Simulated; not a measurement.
**Stack of MoSi2N4 under honeycomb AsN, unshifted in a perpendicular field**

What dipole does a perpendicular field induce in the stack of MoSi2N4 under honeycomb AsN, unshifted, and does the gap follow? A positive field points along +c.

Method: plane-wave DFT, PBE-D4, built-in PAW, in the first sound run; inputs show where later runs differ.

## 1. The structure

The cell holds 9 atoms: 5 N, 2 Si, 1 Mo and 1 As. Its edges and angles: a = 2.950 Å, b = 2.950 Å, c = 53.032 Å, α = 90.0°, β = 90.0°, γ = 120.0°. Regions: layer 1: MoSi2N4, 7 atoms (4 N, 2 Si and 1 Mo); layer 2: honeycomb AsN, 2 atoms (1 N and 1 As). Vacuum lies along c.

As a file:

```xyz
9
Lattice="2.9500 0.0000 0.0000 -1.4750 2.5548 0.0000 0.0000 0.0000 53.0318" Properties=species:S:1:pos:R:3
N     0.0000    0.0000   21.0000
Si    0.0000    1.7032   21.4694
N     0.0000    1.7032   23.2194
Mo    0.0000    0.0000   24.4309
N     0.0000    1.7032   25.6424
Si    0.0000    1.7032   27.3924
N     0.0000    0.0000   27.8618
N     1.4750    0.8516   31.0618
As    0.0000    1.7032   32.0318
```

## 2. Relaxing the slab

The starting cell is a guess, so the in-plane lattice and the atoms are relaxed first, with the slab cut off from its images along the normal.

The input, input.yaml:

```yaml
crystal:
  lattice:
    - [2.95, 0.0, 0.0]
    - [-1.475, 2.5547749412, 0.0]
    - [0.0, 0.0, 53.031790616]
  atoms:
    - { symbol: "N", position: [0.0, 0.0, 0.3959888919] }
    - { symbol: Si, position: [0.3333333333, 0.6666666667, 0.4048407952] }
    - { symbol: "N", position: [0.3333333333, 0.6666666667, 0.4378398695] }
    - { symbol: Mo, position: [0.0, 0.0, 0.46068396] }
    - { symbol: "N", position: [0.3333333333, 0.6666666667, 0.4835280506] }
    - { symbol: Si, position: [0.3333333333, 0.6666666667, 0.5165271249] }
    - { symbol: "N", position: [0.0, 0.0, 0.5253790282] }
    - { symbol: "N", position: [0.6666666667, 0.3333333333, 0.5857201927] }
    - { symbol: As, position: [0.3333333333, 0.6666666667, 0.6040111081] }
  periodic: [true, true, false]
kpoints:
  mp_grid: { grid: [12, 12, 1] }
hamiltonian:
  xc: pbe
  dispersion: d4
scf:
  occupations: { method: fermi_dirac, width: 0.05 }
  convergence: { dr2_threshold: 1.0e-09 }
relax:
  f_tol: 0.004
  max_steps: 90
  cell: {}
output:
  write_potential: true
  write_density: true
  volumetric_format: npy
```

On the command line:

```
> dft run input.yaml --threads 4 --pin off --max-ram 6144MiB --backend cpu --events-out ev --progress --plain --runs-dir out
```

Numbers of over 12 decimals in the logs are rounded to 6 here.

Output:

```text
Warning: relax.cell: scf.convergence.dr2_threshold = 1e-9 eV is looser than the 2.0346513956e-10 eV advised for a relaxation that steers and ends on the stress (1e-10 eV for each atom of the cell: 9, times the square of relax.cell.stress_2d_tol = 0.05 N/m over 21.0 Å (the atoms' height at the walk's start and 5 Å past either face), 2.377e-2 GPa, over a crystal's default 0.05). What an SCF threshold leaves in a stress goes as its square root, and in the free energy as the threshold itself, and one threshold admits the most on a small cell: [figures from the program's tests cut] Set scf.convergence.dr2_threshold to 2.0346513956e-10 eV or tighter. [rest of the remark cut]
Engine: dft, aarch64-unknown-linux-gnu
Pseudopotentials: kind: paw
Pseudopotential: N, paw, valence charge 5, recommended cutoff 420 eV (normal), N.paw
Pseudopotential: Si, paw, valence charge 4, recommended cutoff 420 eV (normal), Si.paw
Pseudopotential: Mo, paw, valence charge 14, recommended cutoff 420 eV (normal), Mo.paw
Pseudopotential: As, paw, valence charge 15, recommended cutoff 420 eV (normal), As.paw
Functional definition: PBE
  parameter kappa = 0.804
  parameter beta = 0.066725
  exchange = pbe_x(kappa = kappa, mu = beta*pi^2/3)
  correlation = pbe_c(beta = beta)
Crystal: 9 atoms, lattice volume = 399.679 Å³
Basis set: ecut = 420 eV, 7677 PW (Γ), exchange–correlation on 40×40×720 points (8 copies of the dense FFT grid, shifted against one another)
Bands: 40, of which v1, the nominal top of the filled ones, is band 31 counted from 1 (30 counted from 0)
Symmetry: 6 space group operations
Space group: P3m1 (ITA 156), of the structure as read, at distance tolerance 7.4e-5 Å
k-points: 19 of 144 (time reversal used)
Non-local potential: N, projectors of the file, l = 0: 2, l = 1: 2, l = 2: 1
Non-local potential: Si, projectors of the file, l = 0: 2, l = 1: 2, l = 2: 2
Non-local potential: Mo, projectors of the file, l = 0: 3, l = 1: 2, l = 2: 2, l = 3: 1
Non-local potential: As, projectors of the file, l = 0: 2, l = 1: 2, l = 2: 3, l = 3: 1
PAW form: soft (Blöchl's): semilocal exchange-correlation on the pseudo side does not see the compensation charge
PAW one-centre angular grid: N, 110 points (default); XC on 64 Gauss nodes
PAW one-centre angular grid: Si, 110 points (default); XC on 64 Gauss nodes
PAW one-centre angular grid: Mo, 590 points (default); XC on 64 Gauss nodes
PAW one-centre angular grid: As, 590 points (default); XC on 64 Gauss nodes
Initial density: superposition of atomic densities (neutral atoms: chi_scale 0, normalization atom), corrected by the library's trained network
Initial wavefunctions: pseudopotential atomic-orbital guess
Functional: x = pbe(κ = 0.804, μ = 0.219515), c = pbe(β = 0.066725)
SCF iter   1: F=—  HF=-13011.224072 eV  |F-HF|=—  |Δ(HF+E_count)|=         —  Δρ=2.95e-3  dr2=9.53e-2  ethr=1.77e-3  ⟨swp⟩=14.0  Hψ=5685  notcnv=0  defer=6
preconditioner: auto → Resta (q_TF=auto, 2.000 Å⁻¹)  ε∞=2.2  [insulator: Δε(μ)=0.969 eV  Ē_g=11.374 eV  σ=0.050 eV  W_gap=1.00  n_scr=32 (ndim 8)  ℏωp=12.3 eV  f_vac=0.721  D(μ)=0.00/eV (n_scr^D=0)  ε∞_Penn≈2.2  vacuum switching on, ρ_ref=9.4e-3 e/Å³]
SCF iter   2: F=—  HF=-13011.208594 eV  |F-HF|=—  |Δ(HF+E_count)|=   1.55e-2  Δρ=1.80e-3  dr2=3.86e-2  ethr=1.54e-4  ⟨swp⟩=4.3  Hψ=1884  notcnv=0  defer=55
preconditioner: auto → LDOS  [metal: Δε(μ)=0.088 eV  Ē_g=11.251 eV  σ=0.050 eV  W_gap=0.37  n_scr=32 (ndim 8)  ℏωp=12.3 eV  f_vac=0.721  D(μ)=0.63/eV (n_scr^D=8)  β→1.0]
SCF iter   3: F=—  HF=-13011.209449 eV  |F-HF|=—  |Δ(HF+E_count)|=   8.55e-4  Δρ=9.67e-4  dr2=2.72e-2  ethr=6.23e-5  ⟨swp⟩=3.5  Hψ=1514  notcnv=0  defer=55
SCF iter   4: F=—  HF=-13011.208706 eV  |F-HF|=—  |Δ(HF+E_count)|=   7.43e-4  Δρ=7.01e-4  dr2=5.55e-3  ethr=4.38e-5  ⟨swp⟩=2.8  Hψ=1173  notcnv=0  defer=52
SCF iter   5: F=—  HF=-13011.208134 eV  |F-HF|=—  |Δ(HF+E_count)|=   5.72e-4  Δρ=2.56e-4  dr2=3.93e-3  ethr=8.95e-6  ⟨swp⟩=2.9  Hψ=1146  notcnv=0  defer=53
SCF iter   6: F=—  HF=-13011.208004 eV  |F-HF|=—  |Δ(HF+E_count)|=   1.30e-4  Δρ=1.78e-4  dr2=2.39e-4  ethr=6.34e-6  ⟨swp⟩=1.4  Hψ=926  notcnv=0  defer=50
SCF iter   7: F=—  HF=-13011.208004 eV  |F-HF|=—  |Δ(HF+E_count)|=   4.17e-7  Δρ=7.41e-5  dr2=8.80e-5  ethr=3.86e-7  ⟨swp⟩=3.1  Hψ=1345  notcnv=0  defer=49
SCF iter   8: F=—  HF=-13011.208002 eV  |F-HF|=—  |Δ(HF+E_count)|=   2.63e-6  Δρ=2.99e-5  dr2=6.17e-6  ethr=1.42e-7  ⟨swp⟩=3.3  Hψ=1345  notcnv=0  defer=49
SCF iter   9: F=—  HF=-13011.208003 eV  |F-HF|=—  |Δ(HF+E_count)|=   7.98e-7  Δρ=1.59e-5  dr2=1.81e-5  ethr=9.95e-9  ⟨swp⟩=3.2  Hψ=1426  notcnv=0  defer=49
SCF iter  10: F=—  HF=-13011.208005 eV  |F-HF|=—  |Δ(HF+E_count)|=   2.35e-6  Δρ=4.55e-6  dr2=2.38e-7  ethr=9.95e-9  ⟨swp⟩=2.0  Hψ=864  notcnv=0  defer=49
SCF iter  11: F=—  HF=-13011.208048 eV  |F-HF|=—  |Δ(HF+E_count)|=   4.34e-5  Δρ=3.17e-6  dr2=1.24e-7  ethr=3.83e-10  ⟨swp⟩=3.2  Hψ=1516  notcnv=0  defer=49
SCF iter  12: F=—  HF=-13011.208048 eV  |F-HF|=—  |Δ(HF+E_count)|=   1.80e-8  Δρ=1.28e-6  dr2=1.76e-8  ethr=1.99e-10  ⟨swp⟩=3.0  Hψ=1204  notcnv=0  defer=49
SCF iter  13: F=—  HF=-13011.208048 eV  |F-HF|=—  |Δ(HF+E_count)|=   6.39e-9  Δρ=4.52e-7  dr2=2.03e-9  ethr=2.84e-11  ⟨swp⟩=3.1  Hψ=1326  notcnv=0  defer=49
SCF iter  14: F=-13011.208048 eV  HF=-13011.208048 eV  |F-HF|=5.86e-10  |Δ(HF+E_count)|=   1.79e-9  Δρ=2.14e-7  dr2=3.23e-10  ethr=1.61e-12  ⟨swp⟩=12.2  Hψ=6027  notcnv=0
SCF 1 converged in 14 iterations: F = -13011.208048 eV  dr2 = 3.23e-10
  greatest PAW one-centre occupation: 0.999 electrons in one spin orbital (limit 2), on the As atom at site 8 (counted from 0), in its partial waves of l = 2
relax step   1: F+E_penalty+E_count = -13011.20804831 eV  Δ(F+E_penalty+E_count) = +0.000e0 eV  max|allowed force component| = 4.914e-1 eV/Å  Δτ_max = 0.0000 Å  P = -13.169 N/m  Ω = 399.679 Å³  fix = [c, alpha, beta]  reactions: c -0.000 N/m  (14 SCF iters, accepted)
Crystal: 9 atoms, lattice volume = 385.806 Å³
Basis set: ecut = 420 eV, 7497 PW (Γ), exchange–correlation on 40×40×720 points (8 copies of the dense FFT grid, shifted against one another)
Initial density: handed on by an earlier stage of this run
Initial wavefunctions: those handed on with the density
iter 1 solved again at ethr=6.48e-4 eV; its pass at ethr=3.10e-3 eV (dr2=4.01e-1 eV) is discarded
SCF iter   1: F=—  HF=-13011.445712 eV  |F-HF|=—  |Δ(HF+E_count)|=         —  Δρ=1.30e-2  dr2=4.03e-1  ethr=6.48e-4  ⟨swp⟩=3.3  Hψ=5470  notcnv=0
[...]
relax step   6: F+E_penalty+E_count = -13011.38627883 eV  Δ(F+E_penalty+E_count) = -7.991e-5 eV  max|allowed force component| = 1.581e-2 eV/Å  Δτ_max = 0.0104 Å  P = -0.044 N/m  Ω = 385.318 Å³  energy of the carried Pulay correction = +1.006e-2 eV  fix = [c, alpha, beta]  reactions: c -0.000 N/m  (10 SCF iters, accepted)
[...]
relax step   7: F+E_penalty+E_count = -13011.38630119 eV  Δ(F+E_penalty+E_count) = -2.236e-5 eV  max|allowed force component| = 3.530e-3 eV/Å  Δτ_max = 0.0020 Å  P = +0.002 N/m  Ω = 385.304 Å³  energy of the carried Pulay correction = +1.007e-2 eV  fix = [c, alpha, beta]  reactions: c +0.000 N/m  (9 SCF iters, accepted)
[...]
relax step   8: F+E_penalty+E_count = -13011.37824633 eV  Δ(F+E_penalty+E_count) = +8.055e-3 eV  max|allowed force component| = 3.186e-3 eV/Å  Δτ_max = 0.0000 Å  P = -0.227 N/m  Ω = 385.304 Å³  fix = [c, alpha, beta]  reactions: c -0.000 N/m  stress off target by 2.27e-1 N/m on what of the cell is left free  SCF on the basis re-selected at this cell (its energy is not comparable with the rows above)  (7 SCF iters)
[...]
relax step   9: F+E_penalty+E_count = -13011.37841369 eV  Δ(F+E_penalty+E_count) = -1.674e-4 eV  max|allowed force component| = 1.856e-3 eV/Å  Δτ_max = 0.0005 Å  P = -0.009 N/m  Ω = 385.106 Å³  energy of the carried Pulay correction = +1.398e-4 eV  fix = [c, alpha, beta]  reactions: c -0.000 N/m  (8 SCF iters, accepted)
iter 1 solved again at ethr=1.63e-7 eV; its pass at ethr=3.10e-3 eV (dr2=1.01e-4 eV) is discarded
SCF iter   1: F=—  HF=-13011.378292 eV  |F-HF|=—  |Δ(HF+E_count)|=         —  Δρ=3.99e-6  dr2=3.87e-8  ethr=1.63e-7  ⟨swp⟩=6.4  Hψ=9609  notcnv=0
eigensolver tolerance schedule: the retry pair's looser diagonalisation over-reported the residual by 2617.28 of it (diagonalisation noise at 0.16 of the residual, at the tolerance the schedule requests for it); recorded, not acted on — ethr = c·dr2/N_el stays at c = 1.0e-1
preconditioner: auto → LDOS  [insulator: Δε(μ)=0.186 eV  Ē_g=11.465 eV  σ=0.050 eV  W_gap=0.72  n_scr=32 (ndim 8)  ℏωp=12.6 eV  f_vac=0.724  D(μ)=0.20/eV (n_scr^D=4)  ε∞_Penn≈2.2  β→1.0]
SCF iter   2: F=—  HF=-13011.378233 eV  |F-HF|=—  |Δ(HF+E_count)|=   5.91e-5  Δρ=5.13e-6  dr2=2.03e-7  ethr=6.24e-11  ⟨swp⟩=6.4  Hψ=3150  notcnv=0
SCF iter   3: F=—  HF=-13011.378233 eV  |F-HF|=—  |Δ(HF+E_count)|=   2.58e-8  Δρ=2.52e-6  dr2=2.31e-8  ethr=6.24e-11  ⟨swp⟩=4.0  Hψ=1861  notcnv=0
SCF iter   4: F=—  HF=-13011.378233 eV  |F-HF|=—  |Δ(HF+E_count)|=   1.24e-9  Δρ=1.60e-6  dr2=1.13e-8  ethr=3.72e-11  ⟨swp⟩=3.0  Hψ=1025  notcnv=0
SCF iter   5: F=—  HF=-13011.378233 eV  |F-HF|=—  |Δ(HF+E_count)|=  7.13e-10  Δρ=1.10e-6  dr2=3.13e-9  ethr=1.82e-11  ⟨swp⟩=2.7  Hψ=1021  notcnv=0
SCF iter   6: F=-13011.378233 eV  HF=-13011.378233 eV  |F-HF|=1.18e-9  |Δ(HF+E_count)|=  2.24e-10  Δρ=4.25e-7  dr2=9.50e-10  ethr=1.61e-12  ⟨swp⟩=16.4  Hψ=7715  notcnv=0
SCF 10 converged in 6 iterations: F = -13011.378233 eV  dr2 = 9.50e-10
relax step  10: F+E_penalty+E_count = -13011.37823263 eV  Δ(F+E_penalty+E_count) = +1.811e-4 eV  max|allowed force component| = 1.878e-3 eV/Å  Δτ_max = 0.0000 Å  P = -0.012 N/m  Ω = 385.106 Å³  fix = [c, alpha, beta]  reactions: c -0.000 N/m  stress off target by 1.18e-2 N/m on what of the cell is left free  SCF on the basis re-selected at this cell (its energy is not comparable with the rows above)  (6 SCF iters)
basis re-selected at this cell: Δ(F+E_penalty+E_count) = +1.811e-4 eV, ΔP = -0.002 N/m vs the last step (what re-selecting the basis moved, of the pressure what is left beyond the Pulay correction that the steps carried, after the strain that the cell walked since its last selection, with what the two solves' SCF thresholds leave and, on support functions, any second-order correction that the steps lacked; it is no m [...]
WARN: The output density's exchange-correlation potential varies sharply where the density is thin. Do not read a vacuum level from v_tot or v_xc, or from such a field of the output density. On a cell that repeats whose density bears no net charge and no dipole along the vacuum's axis use v_es (v_loc + v_h of the components); under efield.dipole_correction with no amplitude use v_es + v_field, which holds any externa [...]
SCF converged after 6 iterations
Free energy (F): -13011.378233 eV
Harris-Foulkes:  -13011.378233 eV  (|F-HF|=1.18e-9)
Internal energy: -13011.376199 eV  (E = F + TS)
E sigma→0 (E₀):  -13011.377216 eV
Entropy (-TS):   -0.002033 eV (-0.226 meV/atom)
Fermi energy:    -4.607701 eV
--- Per-component energies (eV) ---
  E_band       = -1334.970235
  E_kinetic    = 1296.771486
  E_local      = -428118.249347  (includes V_loc(G=0)·N_el)
  E_nonlocal   = -251.186984
  E_hartree    = 213271.027223
  E_xc         = -678.728315
  E_vxc        = -790.767797  (∫ρ·V_xc dr)
  E_paw        = -6699.237063  (= ΣΔE_a)
  E_vpaw       = -13.592565  (= ΣTr[D̂ρ^β])
  E_aug_tail   = 0.000577  (compensation charges beyond the density's cutoff)
  E_ewald      = 208170.925047
  E_disp       = -2.698823  (pairwise vdW)
  E_smearing   = -0.002033  (= −TS)
  E_closure    = -0.000000  (closes the sum)
  Σ components = -13011.378233   (vs F -13011.378233, Δ=0.00e0)
--- Forces (eV/Å), atoms counted from 1 ---
  atom   1  N      0.00000000     0.00000000     0.00185555
  atom   2  Si     0.00000000    -0.00000000    -0.00187881
  atom   3  N     -0.00000000     0.00000000    -0.00105090
  atom   4  Mo    -0.00000000     0.00000000     0.00141518
  atom   5  N     -0.00000000     0.00000000     0.00103827
  atom   6  Si     0.00000000    -0.00000000    -0.00082020
  atom   7  N     -0.00000000     0.00000000    -0.00046142
  atom   8  N      0.00000000    -0.00000000     0.00074849
  atom   9  As     0.00000000    -0.00000000    -0.00085431
  max |Σ_I F_I| component: 8.15e-6 eV/Å
--- 2D stress c σ (N/m, compression-positive) ---
       -0.011838       0.000000      -0.000000
       -0.000000      -0.011838      -0.000000
       -0.000000      -0.000000      -0.000000
  P = ½ c Tr σ = -0.0118 N/m
--- Band table (eV; the first three rows and the last of 19) ---
  k-point 0: bands = [... 27 lower, -7.0804, -7.0804, -6.5636, -4.6814, -3.3731, -1.7469, -1.7469, -1.4898, ... 5 higher]
  k-point 1: bands = [... 27 lower, -7.2229, -6.9616, -6.5062, -4.7729, -2.8817, -1.9082, -1.7752, -1.5889, ... 5 higher]
  k-point 2: bands = [... 27 lower, -7.5720, -6.9033, -6.5040, -5.1633, -2.3361, -1.9954, -1.8350, -1.5615, ... 5 higher]
  k-point 18: bands = [... 27 lower, -7.8352, -6.7559, -6.0428, -5.0985, -3.9086, -2.7712, -1.3856, -1.1864, ... 5 higher]
  the weakly bound empty levels are not read free of the cell's end (no_gap_told)
--- Relaxed structure (8 steps of the walk, 8 accepted, 2 SCFs on fresh bases) ---
  F+E_penalty+E_count = -13011.37823263 eV   max|allowed force component| = 1.878e-3 eV/Å   (the final SCF, on the basis selected at the relaxed cell)
  cell:  # Å, volume = 385.1058 Å³
    - [2.895720, 0.0, 0]
    - [-1.447860, 2.507767, 0]
    - [0, 0, 53.031790616]
  atoms:
    - { symbol: N, position: [-8.469780941863863e-18, -3.338731039645367e-17, 0.395349] }
    - { symbol: Si, position: [0.333333, 0.666667, 0.405158] }
    - { symbol: N, position: [0.333333, 0.666667, 0.438167] }
    - { symbol: Mo, position: [-7.843725902761682e-18, -3.21352003182493e-17, 0.461674] }
    - { symbol: N, position: [0.333333, 0.666667, 0.485170] }
    - { symbol: Si, position: [0.333333, 0.666667, 0.518209] }
    - { symbol: N, position: [-7.257168345874696e-18, -3.096208520447534e-17, 0.527896] }
    - { symbol: N, position: [0.666667, 0.333333, 0.582343] }
    - { symbol: As, position: [0.333333, 0.666667, 0.600554] }
```

Run time: 97 s. Hardware: 4 threads of Arm Neoverse V2, shared host; peak memory 0.93 GiB; 6.3 min of CPU time.

Relaxation path:

```
step  energy less that of the first step (eV)  largest force component (eV/Å)  volume (Å³)
   1                                   0.0000                          0.4914       399.68
   2                                  -0.1584                          0.5239       385.81
   3                                  -0.1751                          0.1209       386.32
   4                                  -0.1775                          0.0613       385.70
   5                                  -0.1782                          0.0301       385.28
   6                                  -0.1782                          0.0158       385.32
   7                                  -0.1783                          0.0035       385.30
  8*                                  -0.1702                          0.0032       385.30
   9                                  -0.1704                          0.0019       385.11
 10*                                  -0.1702                          0.0019       385.11
```

Relaxation steps marked * repeat the geometry before them on a plane-wave basis chosen anew for their cell, so energy and pressure can jump there.

The run keeps the 6 symmetry operations that it works with, so distortions that break them were not tested.

```
cell as run  before  after  change
      a (Å)   2.950  2.896  -1.8 %
      b (Å)   2.950  2.896  -1.8 %
```

The atoms that moved most (Å, along periodic axes as changes of fractional coordinates times the final cell, across vacuum about the mean position):

```
atom     dx     dy      dz  length
 As9  0.000  0.000  -0.183   0.183
  N8  0.000  0.000  -0.179   0.179
  N7  0.000  0.000   0.133   0.133
 Si6  0.000  0.000   0.089   0.089
  N5  0.000  0.000   0.087   0.087
 Mo4  0.000  0.000   0.052   0.052
  N1  0.000  0.000  -0.034   0.034
  N3  0.000  0.000   0.017   0.017
```

Final coordinates:

```cif
data_structure
_symmetry_space_group_name_H-M 'P 1'
_symmetry_Int_Tables_number 1
_cell_length_a 2.8957
_cell_length_b 2.8957
_cell_length_c 53.0318
_cell_angle_alpha 90.000
_cell_angle_beta 90.000
_cell_angle_gamma 120.000
_cell_volume 385.11
loop_
_atom_site_label
_atom_site_type_symbol
_atom_site_fract_x
_atom_site_fract_y
_atom_site_fract_z
_atom_site_occupancy
N1 N 0.00000 0.00000 0.39535 1
Si2 Si 0.33333 0.66667 0.40516 1
N3 N 0.33333 0.66667 0.43817 1
Mo4 Mo 0.00000 0.00000 0.46167 1
N5 N 0.33333 0.66667 0.48517 1
Si6 Si 0.33333 0.66667 0.51821 1
N7 N 0.00000 0.00000 0.52790 1
N8 N 0.66667 0.33333 0.58234 1
As9 As 0.33333 0.66667 0.60055 1
```

Numbers from this step:

```
energy at zero smearing : -13011.3772 eV
```

The lattice constant a goes from 2.950 to 2.896 Å.

[end of part 1 of 4]

[Logs are printed without paths, hosts, clocks, repeated set-up lines and the standing remarks that a program may print on its own settings, such as how far it seeks lower states.]

[Hosts, paths, dates, database ids (printed as entryN), source tags and the programs' standing remarks are cut or masked in the printed files.]

[Maps of the electrostatic potential energy from the program leave out the sawtooth potential of an applied field or a dipole correction, so their vacuum need not be flat; planar profiles and work functions include it.]
